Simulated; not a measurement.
**Stack of 1T-ZnBr2 under 2H-WSe2, shifted by a third of the diagonal in a perpendicular field**

What dipole does a perpendicular field induce in the stack of 1T-ZnBr2 under 2H-WSe2, shifted by a third of the diagonal, and does the gap follow? A positive field points along +c.

Calculated with an electronic-structure code; plane-wave DFT, RPBE-D3(BJ), built-in PAW, in the first sound run; inputs show where later runs differ.

### 1. Set-up

The cell holds 6 atoms: 2 Br, 1 Zn, 2 Se and 1 W. Its edges and angles: a = 3.317 Å, b = 3.317 Å, c = 27.717 Å, α = 90.0°, β = 90.0°, γ = 120.0°. Regions: layer 1: 1T-ZnBr2, 3 atoms (2 Br and 1 Zn); layer 2: 2H-WSe2, 3 atoms (2 Se and 1 W). Vacuum lies along c.

### 2. Relaxing the slab

The starting cell is a guess, so the in-plane lattice and the atoms are relaxed first, with the slab cut off from its images along the normal. The program lengthens the vector along the normal by itself, so c and the volume that it reports differ from the typed ones.

Contents of input.yaml:

```yaml
crystal:
  lattice:
    - [3.317297, 0.0, 0.0]
    - [-1.6586485, 2.8728634739, 0.0]
    - [0.0, 0.0, 27.7169807046]
  atoms:
    - { symbol: Br, position: [0.6666666667, 0.3333333333, 0.3247106926] }
    - { symbol: Zn, position: [0.0, 0.0, 0.3757016861] }
    - { symbol: Br, position: [0.3333333333, 0.6666666667, 0.4266926797] }
    - { symbol: Se, position: [0.6666666667, 0.3333333333, 0.5403414221] }
    - { symbol: W, position: [0.3333333333, 0.6666666667, 0.6078153648] }
    - { symbol: Se, position: [0.6666666667, 0.3333333333, 0.6752893074] }
  periodic: [true, true, false]
kpoints:
  mp_grid: { grid: [12, 12, 1] }
hamiltonian:
  xc: rpbe
  dispersion: d3bj
scf:
  occupations: { method: fermi_dirac, width: 0.05 }
  convergence: { dr2_threshold: 1.0e-09 }
relax:
  f_tol: 0.004
  max_steps: 90
  cell: {}
output:
  write_potential: true
  write_density: true
  volumetric_format: npy
```

The run is started by

```bash
$ dft run input.yaml --threads 4 --pin off --max-ram 6144MiB --backend cpu --events-out ev --progress --plain --runs-dir out
```

Then come: single point, field 0; atoms held, field 0.1 V/Å; single point, field -0.1 V/Å; single point, field 0.5 V/Å; single point, field -0.3 V/Å; response, atoms held; same geometry, cutoff 420 eV, functional LDA; same geometry, cutoff 420 eV, functional LDA (run 2); response at this level; same geometry, cutoff 420 eV, functional PBE; same geometry, cutoff 420 eV, functional PBE (run 2); same geometry, cutoff 500 eV, functional r2SCAN; same geometry, cutoff 500 eV, functional r2SCAN (run 2); same geometry, cutoff 420 eV, functional HSE06; same geometry, cutoff 420 eV, functional HSE06 (run 2); comparing the runs; the same run with other settings; A changed input. Settings of the main run: cutoff 420 eV, 18×18×1 k-mesh, smearing width 0.02585 eV, 2 layers, stack of 1T-ZnBr2 under 2H-WSe2, shifted by a third of the diagonal.

Q: Predict the gap without field and step between the vacuum levels.

The induced dipole equals that of a perfect conductor 10.50 Å thick, while the outer atoms lie 9.22 Å apart; an out-of-plane ε follows only once a thickness t is chosen, by 1 − 1/ε = 10.50 Å / t. The two faces differ: the vacuum level above lies 0.24 eV higher than the one below. The gap stays within 0.01 eV of 1.75 eV over the fields run, up to 0.5 V/Å in size.

```
gap without field                          : 1.75 eV
ionisation energy, upper face              : 5.03 eV
electron affinity, upper face              : 3.28 eV
step between the vacuum levels             : 0.240 eV
equivalent conductor thickness, atoms held : 10.5 Å
equivalent conductor thickness, LDA        : 10.6 Å
equivalent conductor thickness, PBE        : 10.5 Å
equivalent conductor thickness, r2SCAN     : 10.4 Å
equivalent conductor thickness, HSE06      : 10.3 Å
```

Semilocal functionals give gaps that are too small, and excitons are not included. Spin-orbit coupling is left out, which matters for the bands of elements this heavy. RPBE with D3(BJ) overbinds, and the relaxed cell is some per cent too small. With this functional, D3(BJ) tends to leave the relaxed cell short of measured lattice constants, by some per cent.

Measured cost of this study's runs, whether or not they are used above (ZnWSe2Br2, 6 atoms), all on 4 threads of Arm Neoverse V1, shared host:

| run | level | k-mesh | cutoff | runs | wall time |
| --- | --- | --- | --- | --- | --- |
| cell relaxation | RPBE-D3(BJ) | 12×12×1 | 420 eV | 1 | 1.8 min |
| SCF, bands and DOS | RPBE-D3(BJ) | 18×18×1 | 420 eV | 2 | 40 to 41 s each |
| SCF and bands | RPBE-D3(BJ) | 18×18×1 | 420 eV | 3 | 26 to 27 s each |
| SCF | LDA | 6×6×1 | 420 eV | 2 | 3.8 to 3.9 s each |
| SCF | PBE | 6×6×1 | 420 eV | 2 | 3.9 to 4.1 s each |
| SCF | r2SCAN | 6×6×1 | 500 eV | 2 | 10 to 12 s each |
| SCF | HSE06 | 6×6×1 | 420 eV | 2 | 47 to 48 s each |
| SCF and bands (altered settings) | RPBE-D3(BJ) | 12×12×1 | 420 eV | 1 | 17 s |
| SCF and bands (altered settings) | RPBE-D3(BJ) | 18×18×1 | 420 eV | 1 | 88 s |

[Logs are printed without paths, hosts, clocks, repeated set-up lines and the standing remarks that a program may print on its own settings, such as how far it seeks lower states.]

[Hosts, paths, dates, database ids (printed as entryN), source tags and the programs' standing remarks are cut or masked in the printed files.]

[Maps of the electrostatic potential energy from the program leave out the sawtooth potential of an applied field or a dipole correction, so their vacuum need not be flat; planar profiles and work functions include it.]
